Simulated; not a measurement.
Records of electronic-structure calculations.

```
! title: A hypothetical structure for ScMo
! method: DFT, PBEsol, plane-wave PAW, files of the set soft_1, scalar-relativistic, no spin, cell and ions relaxed at zero pressure; PAW set soft_1
! program: unnamed code
! settings: cutoff 420 eV, 6×9×5 k-mesh, Fermi-Dirac occupations, smearing width 0.05 eV, PAW set soft 1
! cost: 1 run, 16 s in all on 4 threads of Arm Neoverse V2, shared host (the runs of this entry)
! notes: The runs have no spin, and magnetism wasn’t tested.
! space group, relaxed: Pmma
! conventional cell: a = 4.542, b = 2.813, c = 5.654 Å; α = 90.0°, β = 90.0°, γ = 90.0°
! volume per atom: 18.06 Å³ (guess 20.09)
CELL_PARAMETERS angstrom
4.54226 0.00000 0.00000
0.00000 2.81286 0.00000
0.00000 0.00000 5.65392
ATOMIC_POSITIONS crystal
Mo 0.25000 0.00000 0.87965
Mo 0.75000 0.00000 0.12035
Sc 0.25000 0.50000 0.34752
Sc 0.75000 0.50000 0.65248
```

```
! title: ScMo: relaxing a made-up structure
! method: DFT, PBEsol, plane-wave PAW, files of the set soft_1, scalar-relativistic, no spin, cell and ions relaxed at zero pressure; PAW set soft_1
! program: unnamed code
! settings: cutoff 420 eV, 10×10×6 k-mesh, Fermi-Dirac occupations, smearing width 0.05 eV, PAW set soft 1
! cost: 1 run, 4.5 s in all on 4 threads of Arm Neoverse V2, shared host (the runs of this entry)
! notes: The runs have no spin, and magnetism wasn’t tested.
! space group, relaxed: P-6m2
! conventional cell: a = 2.921, b = 2.921, c = 4.837 Å; α = 90.0°, β = 90.0°, γ = 120.0°
! volume per atom: 17.86 Å³ (guess 20.12)
CELL_PARAMETERS angstrom
2.92055 0.00000 0.00000
-1.46028 2.52927 0.00000
0.00000 0.00000 4.83666
ATOMIC_POSITIONS crystal
Mo 0.66667 0.33333 0.50000
Sc 0.00000 0.00000 0.00000
```

[Logs are printed without paths, hosts, clocks, repeated set-up lines and the standing remarks that a program may print on its own settings, such as how far it seeks lower states.]

[Hosts, paths, dates, database ids (printed as entryN), source tags and the programs' standing remarks are cut or masked in the printed files.]
